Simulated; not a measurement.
## LaH3 (model cell, started as ReO3 type), mode at q = (0, 0, -0.5) of 200.2i cm⁻¹, pattern of space group no. 51: energy from the parent against largest atomic shift, fitted and tested on a withheld row

System: LaH3 (model cell, started as ReO3 type), mode at q = (0, 0, -0.5) of 200.2i cm⁻¹, pattern of space group no. 51, 2 La and 6 H in the cell. Cell as run: a = 4.631, b = 4.631, c = 9.261 Å, angles 90.0, 90.0, 90.0°, 8 atoms. From the study “LaH3 (model cell, started as ReO3 type): following an unstable mode”.

Method: DFT PBE, scalar-relativistic, plane waves, PAW. Settings shared by all rows: cutoff 420 eV. How so shallow a well moves with the k mesh was not tested. Each path keeps the symmetry of its pattern, so a lower phase may lie along a pattern not tried. Spin-orbit coupling is left out, which can matter for the heavy elements here. The starting cell was built on a prototype and not taken from a measurement, so the phase need not exist.

Computed values, one withheld:

```tsv
largest atomic shift (Å)	energy from the parent (meV/atom)
0	0.000
0.04	-0.030
0.08	-0.117
0.14	-0.325
0.22	-0.633
0.32	-0.713
0.45	0.620
0.6	?
```

**Question.** What energy from the parent should the row at largest atomic shift = 0.6 Å hold? Fit a suitable law to the other rows.

**Law.** Measured from the parent, where it is zero, the energy is expanded in even powers of the amplitude, as for a mode whose two signs are alike. In symbols, E = c2 u² + c4 u⁴ + c6 u⁶, with energy from the parent in meV/atom.

**Fit.** Least squares on 6 rows gives c2 = -19.0066, c4 = 126.471 and c6 = -86.382.

```tsv
largest atomic shift (Å)	computed	fit	computed − fit
0.04	-0.030	-0.0301	0.0001
0.08	-0.117	-0.1165	-0.0005
0.14	-0.325	-0.3246	-0.0004
0.22	-0.633	-0.6334	0.0004
0.32	-0.713	-0.7129	-0.0001
0.45	0.620	0.6200	0.0000
```

The quadratic term is negative, so the parent is unstable along this mode; the fit's minimum lies at u = 0.286 Å, 0.756 meV/atom down.

**Prediction.** At largest atomic shift = 0.6 Å the law predicts 5.5180 meV/atom. The computed value is 5.836 meV/atom, 0.3180 above the prediction (5.8 % of it). The row lies beyond the fitted rows, so this is an extrapolation. The miss is 960 times the rms residual of the fit, 0.0003.

So the prediction fails: the law follows the fitted rows but not this one.

Measured cost of this study's runs, whether or not they are used above (PBE, LaH3, cutoff 420 eV), all on 4 threads of Arm Neoverse V2, shared host:

| run | atoms | k-mesh | q-mesh | runs | wall time |
| --- | --- | --- | --- | --- | --- |
| SCF | 4 | 4×4×4 | – | 1 | 0.36 s |
| cell relaxation | 4 | 6×6×6 | – | 3 | 2.7 to 4.3 s each |
| SCF | 4 | 6×6×6 | – | 1 | 0.5 s |
| cell relaxation | 4 | 8×8×8 | – | 4 | 1.4 to 76 s each |
| DFPT phonons and Raman tensors | 4 | 8×8×8 | – | 1 | 61 s |
| DFPT phonons | 4 | 8×8×8 | 4×4×4 | 1 | 3.6 min |
| SCF | 4 | 8×8×8 | – | 24 | 0.65 to 6.9 s each |
| DFPT phonons and Raman tensors | 4 | 6×6×6 | – | 2 | 45 to 52 s each |
| cell relaxation | 4 | 6×8×8 | – | 1 | 3.1 s |
| DFPT phonons and Raman tensors | 4 | 6×8×8 | – | 1 | 2.1 min |
| SCF | 8 | 6×6×4 | – | 16 | 1.7 to 6.1 s each |
| cell relaxation | 8 | 6×6×4 | – | 1 | 69 s |
| cell relaxation | 8 | 8×8×4 | – | 1 | 4.8 s |
| DFPT phonons and Raman tensors | 8 | 8×8×4 | – | 1 | 6.4 min |

[Logs are printed without paths, hosts, clocks, repeated set-up lines and the standing remarks that a program may print on its own settings, such as how far it seeks lower states.]

[Hosts, paths, dates, database ids (printed as entryN), source tags and the programs' standing remarks are cut or masked in the printed files.]
